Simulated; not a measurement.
# Simulated STM of Fe monolayer on V(110), started antiferromagnetic, part 2 of 3

Aim: Tersoff-Hamann images and vacuum spectra of Fe monolayer on V(110), started antiferromagnetic.

Plane-wave DFT, PBE, built-in PAW (the session's first sound run).

So far. Step 2 (Relaxing the slab): The work function of the upper face is 4.25 eV.

In doubt: warnings of the run leave room for a lower electronic state, so energies may not be the lowest and differences between runs may mislead.

## 3. Band densities for the images

This step: plane-wave DFT, PBE, built-in PAW; Tersoff-Hamann images.

In the Tersoff-Hamann model the current follows the density of the states between the Fermi level and the bias, at the tip's place. That density is a faint tail, so the mesh is dense, empty bands are added and converged tightly, and narrow windows give the spectrum.

The input, input.yaml:

```yaml
crystal:
  lattice:
    - [4.2709249584, 0.0, 0.0]
    - [0.0, 3.02, 0.0]
    - [0.0, 0.0, 25.3659883008]
  atoms:
    - { symbol: V, position: [0.0, 0.0, 0.3350943752] }
    - { symbol: V, position: [0.5, 0.5, 0.3350943752] }
    - { symbol: V, position: [0.0, 0.5, 0.4192804299] }
    - { symbol: V, position: [0.5, 0.0, 0.4192804299] }
    - { symbol: V, position: [0.0, 0.0, 0.5008201198] }
    - { symbol: V, position: [0.5, 0.5, 0.5008201229] }
    - { symbol: V, position: [0.0, 0.5, 0.5849552236] }
    - { symbol: V, position: [0.5, 0.0, 0.584955225] }
    - { symbol: Fe, position: [0.0, 0.0, 0.6557136656], spin: 3.0 }
    - { symbol: Fe, position: [0.5, 0.5, 0.6557136985], spin: -3.0 }
magnetization:
  spin_polarized: true
kpoints:
  mp_grid: { grid: [14, 20, 1] }
hamiltonian:
  xc: pbe
scf:
  occupations: { method: fermi_dirac, width: 0.05 }
  convergence: { dr2_threshold: 1.0e-09 }
  n_extra_bands: 22
efield:
  axis: 3
  dipole_correction: true
  ramp_position: 0.97
  ramp_width: 0.06
output:
  band_densities:
    - { e_range: [-0.1, 0] }
    - { e_range: [-0.5, 0] }
    - { e_range: [-1.0, 0] }
    - { e_range: [0, 0.1] }
    - { e_range: [0, 0.5] }
    - { e_range: [0, 1.0] }
    - { e_range: [-2.0, -1.8] }
    - { e_range: [-1.8, -1.6] }
    - { e_range: [-1.6, -1.4] }
    - { e_range: [-1.4, -1.2] }
    - { e_range: [-1.2, -1.0] }
    - { e_range: [-1.0, -0.8] }
    - { e_range: [-0.8, -0.6] }
    - { e_range: [-0.6, -0.4] }
    - { e_range: [-0.4, -0.2] }
    - { e_range: [-0.2, 0.0] }
    - { e_range: [0.0, 0.2] }
    - { e_range: [0.2, 0.4] }
    - { e_range: [0.4, 0.6] }
    - { e_range: [0.6, 0.8] }
    - { e_range: [0.8, 1.0] }
    - { e_range: [1.0, 1.2] }
    - { e_range: [1.2, 1.4] }
    - { e_range: [1.4, 1.6] }
    - { e_range: [1.6, 1.8] }
    - { e_range: [1.8, 2.0] }
  band_residual_tolerance: 0.0001
  dos: { projected: true, e_range: [-5, 4] }
  write_potential: true
  write_density: true
  volumetric_format: npy
```

Started as:

```console
$ dft run input.yaml --threads 4 --pin off --max-ram 6144MiB --backend cpu --events-out ev --progress --plain --runs-dir out
```

Numbers of over 12 decimals in the logs are rounded to 6 here.

The program printed:

```text
[...]
Crystal: 10 atoms, lattice volume = 327.175 Å³
Basis set: ecut = 420 eV, 6325 PW (Γ)
Bands: 90, of which v1, the nominal top of the filled ones, is band 68 counted from 1 (67 counted from 0)
Symmetry: 4 space group operations
k-points: 88 of 280
[...]
Starting moments: Σ|m| = 6 μB on 2 of 10 sites
[...]
SCF iter   1: F=—  HF=-32267.013606 eV  |F-HF|=—  |Δ(HF+E_count)|=         —  Δρ=4.25e-2 (↑4.25e-2 ↓4.25e-2)  dr2=2.17e2  dr2_m=1.52e-1  M=-0.000 μB ∫|m|=6.416 μB  β_m=0.30  ethr=3.10e-3  p=0.000 e·Å  D=2.46e-6 V/Å  ΔV_dip=-0.00 eV  dr2_dipole=2.54e0  V_vac-E_F(+/−)=9.08/9.08 eV  ⟨swp⟩=8.5  Hψ=71874  notcnv=0  defer=23
[...]
SCF iter  22: F=-32256.460629 eV  HF=-32256.460629 eV  |F-HF|=1.93e-10  |Δ(HF+E_count)|=  9.09e-11  Δρ=7.47e-8 (↑7.28e-8 ↓7.47e-8)  dr2=6.22e-11  dr2_m=3.23e-12  M=-0.000 μB ∫|m|=6.002 μB  ethr=1.00e-12  p=0.042 e·Å  D=2.33e-2 V/Å  ΔV_dip=-0.59 eV  dr2_dipole=3.50e-12  V_vac-E_F(+/−)=4.23/4.82 eV  ⟨swp⟩=13.5  Hψ=64782  notcnv=0
SCF 1 converged in 22 iterations: F = -32256.460629 eV  dr2 = 6.22e-11
[...]
NSCF: frozen V_eff on 44 k-points
efield: sawtooth ramp at fractional position 0.9700 (kept from the solve that this one continues, or follows in the run), width 0.0600; the density the first Hamiltonian is built on has a dipole p = 0.042 e·Å; the dipole correction subtracts the counter field D = 2.33e-2 V/Å, which shifts the + side's vacuum level by -0.59 eV against the − side's; the planar-averaged density in the ramp window peaks in size at 1.9e-5 e/Å³
SCF converged after 22 iterations
Magnetization: -0.0000 μB (68.0000 up, 68.0000 down)
Absolute magnetization: 6.0022 μB (∫|ρ↑−ρ↓|, with the PAW one-centre terms)
[...]
Per-site moments (μB) at R_I (Å): [(-0.085088, 1.078851), (0.085089, 1.078851), (0.030285, 1.056363), (-0.030285, 1.056363), (0.131966, 1.056363), (-0.131965, 1.056363), (-0.438135, 0.967540), (0.438136, 0.967540), (1.993825, 0.967540), (-1.993831, 0.967540)]
Free energy (F): -32256.460629 eV
[...]
Internal energy: -32256.338459 eV  (E = F + TS)
E sigma→0 (E₀):  -32256.399544 eV
Entropy (-TS):   -0.122170 eV (-12.217 meV/atom)
Fermi energy:    4.198152 eV
Dipole field:    D = 0.023274 V/Å  (p = 0.042081 e·Å, saw-weighted, corrected)
Work function:   Φ+ = 4.2313 eV   Φ− = 4.8217 eV
[...]
--- Band table (eV; the first three rows and the last of 176) ---
  k-point 0 ↑: bands = [... 64 lower, 4.3010, 4.4147, 4.4239, 4.5661, 4.6237, 4.7017, 4.8645, 5.1238, ... 18 higher]
  k-point 1 ↑: bands = [... 64 lower, 4.2853, 4.3675, 4.4068, 4.5499, 4.5709, 4.6996, 4.8587, 4.9452, ... 18 higher]
  k-point 2 ↑: bands = [... 64 lower, 4.2292, 4.2345, 4.3672, 4.4086, 4.5259, 4.6700, 4.7632, 4.8162, ... 18 higher]
  k-point 87 ↓: bands = [... 64 lower, 3.8280, 4.2678, 4.4426, 4.4617, 4.7038, 4.7589, 4.8687, 4.8956, ... 18 higher]
--- Band densities, each state counted as filled ---
  window                                       electrons  max residual (eV)  cut levels
  e_range: [-0.1, 0]                 0.714286 + 0.714286             3.4e-6           0
  e_range: [-0.5, 0]                 4.217857 + 4.217857             3.4e-6           0
  e_range: [-1, 0]                   8.925000 + 8.925000             3.4e-6           0
  e_range: [0, 0.1]                  0.739286 + 0.739286             4.7e-6           0
  e_range: [0, 0.5]                  3.603571 + 3.603571             1.2e-5           0
  e_range: [0, 1]                    6.032143 + 6.032143             4.8e-5           0
  e_range: [-2, -1.8]                0.946429 + 0.946429             3.1e-6           0
  e_range: [-1.8, -1.6]              1.160714 + 1.160714             3.1e-6           0
  e_range: [-1.6, -1.4]              1.392857 + 1.392857             3.0e-6           0
  e_range: [-1.4, -1.2]              1.385714 + 1.385714             2.9e-6           0
  e_range: [-1.2, -1]                2.267857 + 2.267857             3.0e-6           0
  e_range: [-1, -0.8]                1.892857 + 1.892857             2.8e-6           0
  e_range: [-0.8, -0.6]              1.846429 + 1.846429             3.0e-6           0
  e_range: [-0.6, -0.4]              1.807143 + 1.807143             2.7e-6           0
  e_range: [-0.4, -0.2]              1.853571 + 1.853571             2.5e-6           0
  e_range: [-0.2, 0]                 1.525000 + 1.525000             3.4e-6           0
  e_range: [0, 0.2]                  1.485714 + 1.485714             8.5e-6           0
  e_range: [0.2, 0.4]                1.510714 + 1.510714             1.1e-5           0
  e_range: [0.4, 0.6]                1.214286 + 1.214286             4.6e-5           0
  e_range: [0.6, 0.8]                0.825000 + 0.825000             4.8e-5           0
  e_range: [0.8, 1]                  0.996429 + 0.996429             4.2e-5           0
  e_range: [1, 1.2]                  1.178571 + 1.178571             4.7e-5           0
  e_range: [1.2, 1.4]                1.189286 + 1.189286             4.5e-5           0
  e_range: [1.4, 1.6]                1.350000 + 1.350000             4.3e-5           0
  e_range: [1.6, 1.8]                1.628571 + 1.628571             5.0e-5           0
  e_range: [1.8, 2]                  1.853571 + 1.853571             3.5e-5           0
```

The job ended after 9.5 min (4 threads of Arm Neoverse V1, shared host; peak memory 4.9 GiB).

Reading the cycles: dr2 is the Hartree energy of the density residual (eV), the measure of convergence; HF is the Harris–Foulkes estimate of the energy, which meets the free energy F at convergence.

This step gave:

```yaml
energy_at_zero_smearing: -32256.3995 eV
work_function_upper_face: 4.231 eV
work_function_lower_face: 4.822 eV
dipole_along_the_normal: 0.04208 e·Å
decay_constant_at_minus_0p1_v: 1.164 Å⁻¹
decay_constant_at_minus_0p5_v: 1.180 Å⁻¹
decay_constant_at_minus_1_v: 1.193 Å⁻¹
decay_constant_at_plus_0p1_v: 1.131 Å⁻¹
decay_constant_at_plus_0p5_v: 1.031 Å⁻¹
decay_constant_at_plus_1_v: 1.005 Å⁻¹
step_between_the_vacuum_levels: -0.5904 eV
```

Tip height over the top atom over a1 and a2. Constant current at the density 1.621e-04 e/Å^3, sample bias +0.1 V, tip polarisation 0.4 along the up spin.

Values in Å, 12 rows by 16 columns, each cell a mean:
```
2.60 2.59 2.57 2.54 2.51 2.48 2.46 2.45 2.45 2.45 2.47 2.49 2.52 2.55 2.58 2.60
2.60 2.59 2.56 2.53 2.50 2.47 2.45 2.44 2.44 2.44 2.46 2.48 2.52 2.55 2.58 2.59
2.59 2.58 2.56 2.53 2.49 2.46 2.43 2.42 2.42 2.42 2.44 2.47 2.51 2.54 2.57 2.58
2.58 2.57 2.55 2.52 2.48 2.44 2.41 2.39 2.39 2.40 2.43 2.46 2.50 2.53 2.56 2.58
2.57 2.56 2.54 2.51 2.47 2.43 2.39 2.37 2.36 2.38 2.41 2.45 2.49 2.52 2.55 2.57
2.57 2.56 2.54 2.50 2.46 2.42 2.38 2.35 2.34 2.36 2.40 2.44 2.48 2.52 2.55 2.56
2.57 2.56 2.54 2.51 2.47 2.42 2.38 2.36 2.35 2.37 2.40 2.44 2.48 2.52 2.55 2.56
2.58 2.56 2.54 2.51 2.47 2.44 2.40 2.38 2.37 2.39 2.42 2.45 2.49 2.53 2.55 2.57
2.58 2.57 2.55 2.52 2.49 2.45 2.42 2.41 2.40 2.41 2.44 2.47 2.50 2.54 2.56 2.58
2.59 2.58 2.56 2.53 2.50 2.47 2.44 2.43 2.43 2.43 2.45 2.48 2.51 2.55 2.57 2.59
2.60 2.59 2.57 2.54 2.50 2.47 2.45 2.44 2.44 2.45 2.46 2.49 2.52 2.55 2.58 2.60
2.60 2.59 2.57 2.54 2.51 2.48 2.46 2.45 2.45 2.45 2.47 2.49 2.52 2.55 2.58 2.60
```
Columns: a1 from 0 to 0.967; rows upwards: a2 from 0 to 0.958.

Tip height over the top atom over a1 and a2. Constant current at the density 1.155e-03 e/Å^3, sample bias +0.5 V.

Ten even steps from '0' (2.494 Å) to '9' (2.508 Å):
```
999753200000222322200000235799
999754200001233433210000245799
998754210012244444221001245789
998753210122445654422101235789
987643211123467776432111234678
877543211234577877543211234577
776432111234678987643211123467
654422101235789998753210122445
444221001245789998754210012244
433210000245799999754200001233
322200000235799999753200000222
222100000235799999753200000122
322200000235799999753200000222
433210000245799999754200001233
444221001245789998754210012244
654422101235789998753210122445
776432111234678987643211123467
877543211234577877543211234577
987643211123467776432111234678
998753210122445654422101235789
998754210012244444221001245789
999754200001233433210000245799
999753200000222322200000235799
999753200000122222100000235799
```
Columns: a1 from 0 to 0.967; rows upwards: a2 from 0 to 0.958.

Tip height over the top atom over a1 and a2. Constant current at the density 5.659e-05 e/Å^3, sample bias +0.5 V, tip polarisation 0.4 along the up spin.

Values in Å, 12 rows by 16 columns, each cell a mean:
```
4.025 4.022 4.017 4.010 4.002 3.994 3.987 3.982 3.981 3.984 3.990 3.997 4.006 4.014 4.020 4.024
4.024 4.021 4.016 4.009 4.000 3.992 3.985 3.981 3.980 3.983 3.988 3.996 4.004 4.013 4.019 4.023
4.023 4.020 4.015 4.007 3.998 3.990 3.983 3.978 3.977 3.980 3.986 3.994 4.002 4.011 4.017 4.022
4.021 4.019 4.013 4.005 3.996 3.987 3.980 3.975 3.974 3.977 3.983 3.991 4.000 4.009 4.016 4.020
4.020 4.017 4.012 4.004 3.994 3.985 3.978 3.973 3.972 3.975 3.981 3.989 3.999 4.008 4.014 4.019
4.019 4.016 4.011 4.003 3.993 3.984 3.977 3.972 3.971 3.974 3.980 3.988 3.998 4.007 4.014 4.018
4.019 4.017 4.011 4.003 3.994 3.985 3.977 3.973 3.971 3.974 3.981 3.989 3.998 4.007 4.014 4.018
4.021 4.018 4.013 4.004 3.995 3.986 3.979 3.974 3.973 3.976 3.982 3.990 3.999 4.008 4.015 4.020
4.022 4.020 4.014 4.006 3.997 3.989 3.982 3.977 3.976 3.979 3.984 3.993 4.001 4.010 4.017 4.021
4.023 4.021 4.016 4.008 4.000 3.991 3.984 3.980 3.979 3.981 3.987 3.995 4.003 4.012 4.018 4.022
4.024 4.022 4.017 4.010 4.001 3.993 3.986 3.982 3.981 3.983 3.989 3.997 4.005 4.013 4.019 4.023
4.025 4.022 4.017 4.010 4.002 3.994 3.987 3.983 3.981 3.984 3.990 3.998 4.006 4.014 4.020 4.024
```
Columns: a1 from 0 to 0.967; rows upwards: a2 from 0 to 0.958.

Tip height over the top atom over a1 and a2. Constant current at the density 2.840e-05 e/Å^3, sample bias -1 V, tip polarisation 0.4 along the up spin.

Values in Å, 12 rows by 16 columns, each cell a mean:
```
4.06 4.06 4.04 4.03 4.00 3.98 3.96 3.94 3.94 3.95 3.97 3.99 4.01 4.04 4.05 4.06
4.06 4.06 4.04 4.02 4.00 3.98 3.95 3.94 3.94 3.95 3.96 3.99 4.01 4.03 4.05 4.06
4.06 4.05 4.04 4.02 4.00 3.97 3.95 3.93 3.93 3.94 3.96 3.98 4.01 4.03 4.05 4.06
4.06 4.05 4.04 4.02 3.99 3.97 3.94 3.92 3.92 3.93 3.95 3.98 4.00 4.03 4.04 4.05
4.05 4.05 4.03 4.01 3.99 3.96 3.94 3.92 3.91 3.93 3.95 3.97 4.00 4.02 4.04 4.05
4.05 4.05 4.03 4.01 3.99 3.96 3.93 3.92 3.91 3.92 3.94 3.97 4.00 4.02 4.04 4.05
4.05 4.05 4.03 4.01 3.99 3.96 3.93 3.92 3.91 3.92 3.95 3.97 4.00 4.02 4.04 4.05
4.05 4.05 4.04 4.01 3.99 3.96 3.94 3.92 3.92 3.93 3.95 3.98 4.00 4.03 4.04 4.05
4.06 4.05 4.04 4.02 3.99 3.97 3.95 3.93 3.92 3.94 3.96 3.98 4.01 4.03 4.05 4.06
4.06 4.05 4.04 4.02 4.00 3.97 3.95 3.94 3.93 3.94 3.96 3.99 4.01 4.03 4.05 4.06
4.06 4.06 4.04 4.03 4.00 3.98 3.96 3.94 3.94 3.95 3.97 3.99 4.01 4.03 4.05 4.06
4.06 4.06 4.05 4.03 4.00 3.98 3.96 3.94 3.94 3.95 3.97 3.99 4.02 4.04 4.05 4.06
```
Columns: a1 from 0 to 0.967; rows upwards: a2 from 0 to 0.958.

Density over a1 and a2. Constant height 4 Å over the top atom, sample bias +1 V.

Values in units of 1e-4 e/Å³, 12 rows by 16 columns, each cell a mean:
```
1.3 1.3 1.3 1.3 1.3 1.3 1.3 1.3 1.3 1.3 1.3 1.3 1.3 1.3 1.3 1.3
1.3 1.3 1.3 1.3 1.3 1.3 1.3 1.3 1.3 1.3 1.3 1.3 1.3 1.3 1.3 1.3
1.3 1.3 1.3 1.3 1.3 1.3 1.3 1.3 1.3 1.3 1.3 1.3 1.3 1.3 1.3 1.3
1.3 1.3 1.3 1.3 1.3 1.3 1.3 1.3 1.3 1.3 1.3 1.3 1.3 1.3 1.3 1.3
1.3 1.3 1.3 1.3 1.3 1.3 1.3 1.3 1.3 1.3 1.3 1.3 1.3 1.3 1.3 1.3
1.3 1.3 1.3 1.3 1.3 1.3 1.3 1.3 1.3 1.3 1.3 1.3 1.3 1.3 1.3 1.3
1.3 1.3 1.3 1.3 1.3 1.3 1.3 1.3 1.3 1.3 1.3 1.3 1.3 1.3 1.3 1.3
1.3 1.3 1.3 1.3 1.3 1.3 1.3 1.3 1.3 1.3 1.3 1.3 1.3 1.3 1.3 1.3
1.3 1.3 1.3 1.3 1.3 1.3 1.3 1.3 1.3 1.3 1.3 1.3 1.3 1.3 1.3 1.3
1.3 1.3 1.3 1.3 1.3 1.3 1.3 1.3 1.3 1.3 1.3 1.3 1.3 1.3 1.3 1.3
1.3 1.3 1.3 1.3 1.3 1.3 1.3 1.3 1.3 1.3 1.3 1.3 1.3 1.3 1.3 1.3
1.3 1.3 1.3 1.3 1.3 1.3 1.3 1.3 1.3 1.3 1.3 1.3 1.3 1.3 1.3 1.3
```
Columns: a1 from 0 to 0.967; rows upwards: a2 from 0 to 0.958.

Table of local density of states 4 A over the top atom by energy, zero at the Fermi level; values in e/(Å³ eV):

| energy (eV) | mean over the cell | over the first top atom | over the second top atom | over Fe (atom 9) | over V (atom 7) |
| --- | --- | --- | --- | --- | --- |
| -1.90 | 8.7e-6 | 8.4e-6 | 8.4e-6 | 8.4e-6 | 8.9e-6 |
| -1.70 | 2.1e-5 | 2.0e-5 | 2.0e-5 | 2.0e-5 | 2.1e-5 |
| -1.50 | 9.2e-5 | 9.3e-5 | 9.3e-5 | 9.3e-5 | 9.1e-5 |
| -1.30 | 8.0e-6 | 7.6e-6 | 7.6e-6 | 7.6e-6 | 8.2e-6 |
| -1.10 | 2.2e-5 | 2.2e-5 | 2.2e-5 | 2.2e-5 | 2.2e-5 |
| -0.90 | 1.7e-5 | 1.6e-5 | 1.6e-5 | 1.6e-5 | 1.6e-5 |
| -0.70 | 2.0e-5 | 1.9e-5 | 1.9e-5 | 1.9e-5 | 2.0e-5 |
| -0.50 | 2.6e-5 | 2.5e-5 | 2.5e-5 | 2.5e-5 | 2.6e-5 |
| -0.30 | 2.9e-5 | 2.9e-5 | 2.9e-5 | 2.9e-5 | 2.9e-5 |
| -0.10 | 5.1e-5 | 5.1e-5 | 5.1e-5 | 5.1e-5 | 5.1e-5 |
| -0.05 | 5.1e-5 | 5.1e-5 | 5.1e-5 | 5.1e-5 | 5.1e-5 |
| 0.05 | 5.7e-5 | 5.6e-5 | 5.6e-5 | 5.6e-5 | 5.7e-5 |
| 0.10 | 5.4e-5 | 5.3e-5 | 5.3e-5 | 5.3e-5 | 5.5e-5 |
| 0.30 | 1.3e-4 | 1.3e-4 | 1.3e-4 | 1.3e-4 | 1.3e-4 |
| 0.50 | 1.6e-4 | 1.6e-4 | 1.6e-4 | 1.6e-4 | 1.6e-4 |
| 0.70 | 1.1e-4 | 1.1e-4 | 1.1e-4 | 1.1e-4 | 1.1e-4 |
| 0.90 | 2.1e-4 | 2.1e-4 | 2.1e-4 | 2.1e-4 | 2.0e-4 |
| 1.10 | 4.1e-4 | 4.2e-4 | 4.2e-4 | 4.2e-4 | 4.1e-4 |
| 1.30 | 2.6e-4 | 2.7e-4 | 2.7e-4 | 2.7e-4 | 2.6e-4 |
| 1.50 | 2.3e-4 | 2.3e-4 | 2.3e-4 | 2.3e-4 | 2.2e-4 |
| 1.70 | 1.5e-4 | 1.5e-4 | 1.5e-4 | 1.5e-4 | 1.4e-4 |
| 1.90 | 1.4e-4 | 1.5e-4 | 1.5e-4 | 1.5e-4 | 1.4e-4 |

Spin polarisation of the vacuum states at 4 A against energy, zero at the Fermi level:

| energy (eV) | mean over the cell | over the first top atom | over the second top atom | over Fe (atom 9) | over V (atom 7) |
| --- | --- | --- | --- | --- | --- |
| -1.90 | 1.3e-6 | -0.305 | 0.305 | -0.305 | -0.237 |
| -1.70 | -7.2e-7 | -0.0726 | 0.0726 | -0.0726 | -0.173 |
| -1.50 | 1.1e-6 | 0.136 | -0.136 | 0.136 | 0.0782 |
| -1.30 | 1.6e-6 | 0.496 | -0.496 | 0.496 | 0.345 |
| -1.10 | 1.3e-6 | 0.566 | -0.566 | 0.566 | 0.434 |
| -0.90 | -8.2e-7 | 0.554 | -0.554 | 0.554 | 0.474 |
| -0.70 | 1.4e-7 | 0.220 | -0.220 | 0.220 | 0.101 |
| -0.50 | 7.7e-7 | 0.249 | -0.249 | 0.249 | 0.125 |
| -0.30 | 7.2e-7 | 0.571 | -0.571 | 0.571 | 0.441 |
| -0.10 | 2.1e-6 | 0.522 | -0.522 | 0.522 | 0.425 |
| -0.05 | 2.5e-6 | 0.519 | -0.519 | 0.519 | 0.430 |
| 0.05 | 1.6e-6 | 0.467 | -0.467 | 0.467 | 0.361 |
| 0.10 | -1.4e-8 | 0.439 | -0.439 | 0.439 | 0.280 |
| 0.30 | -7.6e-7 | 0.108 | -0.108 | 0.108 | 0.0758 |
| 0.50 | -2.5e-7 | 0.0325 | -0.0325 | 0.0325 | 0.0312 |
| 0.70 | -1.4e-6 | -0.0904 | 0.0904 | -0.0904 | -0.0579 |
| 0.90 | -5.1e-8 | -0.119 | 0.119 | -0.119 | -0.0748 |
| 1.10 | -7.7e-7 | -0.0599 | 0.0599 | -0.0599 | -0.0573 |
| 1.30 | 4.3e-7 | -0.0860 | 0.0860 | -0.0860 | -0.117 |
| 1.50 | 3.7e-9 | -0.201 | 0.201 | -0.201 | -0.195 |
| 1.70 | 3.2e-7 | -0.156 | 0.156 | -0.156 | -0.134 |
| 1.90 | -6.2e-7 | -0.114 | 0.114 | -0.114 | -0.0950 |

States from -0.5 to 0 eV. Table of planar mean of the window's density by height over the top atom:

| height over the top atom (Å) | planar mean of the window's density (e/Å³) |
| --- | --- |
| 1.50 | 0.00484 |
| 1.75 | 0.00292 |
| 2.00 | 0.00171 |
| 2.25 | 9.9e-4 |
| 2.50 | 5.7e-4 |
| 2.75 | 3.2e-4 |
| 3.00 | 1.8e-4 |
| 3.25 | 1.0e-4 |
| 3.50 | 5.7e-5 |
| 3.75 | 3.2e-5 |
| 4.00 | 1.8e-5 |
| 4.25 | 9.8e-6 |
| 4.50 | 5.4e-6 |
| 4.75 | 3.0e-6 |
| 5.00 | 1.6e-6 |
| 5.25 | 8.9e-7 |
| 5.50 | 4.9e-7 |
| 5.75 | 2.7e-7 |
| 6.00 | 1.5e-7 |
| 6.25 | 8.1e-8 |
| 6.50 | 4.5e-8 |
| 6.75 | 2.5e-8 |
| 7.00 | 1.4e-8 |

Projected DOS per atom over height of the atomic layer and energy from the Fermi level. Layers: V2 V2 V2 V2 Fe2 from below.

Ten even steps from '0' (0.06 states/eV) to '9' (3.22 states/eV), each cell a mean:
```
88791
65462
52243
41144
21113
32236
53336
84524
75534
66534
45556
22345
22225
34326
24329
12225
01147
00134
00012
00000
00000
00000
```
Columns: height of the atomic layer (Å) from 8.5 to 16.6 (not evenly spaced); rows upwards: energy from the Fermi level (eV) from -4.97 to 2.24.

Spin density in the ca plane at fractional y = 0.000, with atoms of V and Fe within 0.2 Å of it.

Ten even steps from '0' (-0.1 e/Å³) to '9' (3.7 e/Å³), each cell a mean:
```
00000000000000000000000156200000000000000000
00000000000000000000000011000000000000000000
00000000000000000000000000000000000000000000
00000000000000000000000000000000000000000000
00000000000000000000100000000000000000000000
00000000000000000001100000000000000000000000
00000000000000000000000000000000000000000000
00000000000000000000000000000000000000000000
00000000000000000000000000000000000000000000
00000000000000000000000022100000000000000000
00000000000000000000000289300000000000000000
```
Columns run along c (16.0 Å, from fractional 0.30 to 0.94 of the cell), rows up along a (4.3 Å). Atoms in or near the plane, at fractional coordinates: V at (0.34, 0.00), V at (0.42, 0.50), V at (0.50, 0.00), V at (0.58, 0.50), Fe at (0.66, 0.00).

Band density in the ca plane at fractional y = 0.000, with atoms of V and Fe within 0.2 Å of it.

Values in units of 1e-2 Å⁻³, 6 rows by 16 columns, each cell a mean:
```
2.5 2.8 0.4 0.5 1.1 3.1 0.3 0.2 2.5 5.6 0.2 0.0 0.0 0.0 0.0 0.0
0.7 0.4 0.4 0.7 0.4 0.6 0.4 0.6 0.3 0.5 0.2 0.0 0.0 0.0 0.0 0.0
0.8 0.5 2.3 4.4 0.6 0.5 0.9 4.1 0.3 0.3 0.2 0.0 0.0 0.0 0.0 0.0
0.7 0.5 1.4 2.9 0.5 0.5 0.7 2.6 0.2 0.3 0.2 0.0 0.0 0.0 0.0 0.0
0.8 0.5 0.3 0.6 0.4 0.7 0.3 0.4 0.4 0.8 0.2 0.0 0.0 0.0 0.0 0.0
4.0 4.4 0.4 0.5 1.6 4.9 0.3 0.2 3.8 9.2 0.3 0.0 0.0 0.0 0.0 0.0
```
Columns run along c (16.0 Å, from fractional 0.30 to 0.94 of the cell), rows up along a (4.3 Å). Atoms in or near the plane, at fractional coordinates: V at (0.34, 0.00), V at (0.42, 0.50), V at (0.50, 0.00), V at (0.58, 0.50), Fe at (0.66, 0.00).

(Continued in part 3 of 3.)

[Logs are printed without paths, hosts, clocks, repeated set-up lines and the standing remarks that a program may print on its own settings, such as how far it seeks lower states.]

[Hosts, paths, dates, database ids (printed as entryN), source tags and the programs' standing remarks are cut or masked in the printed files.]
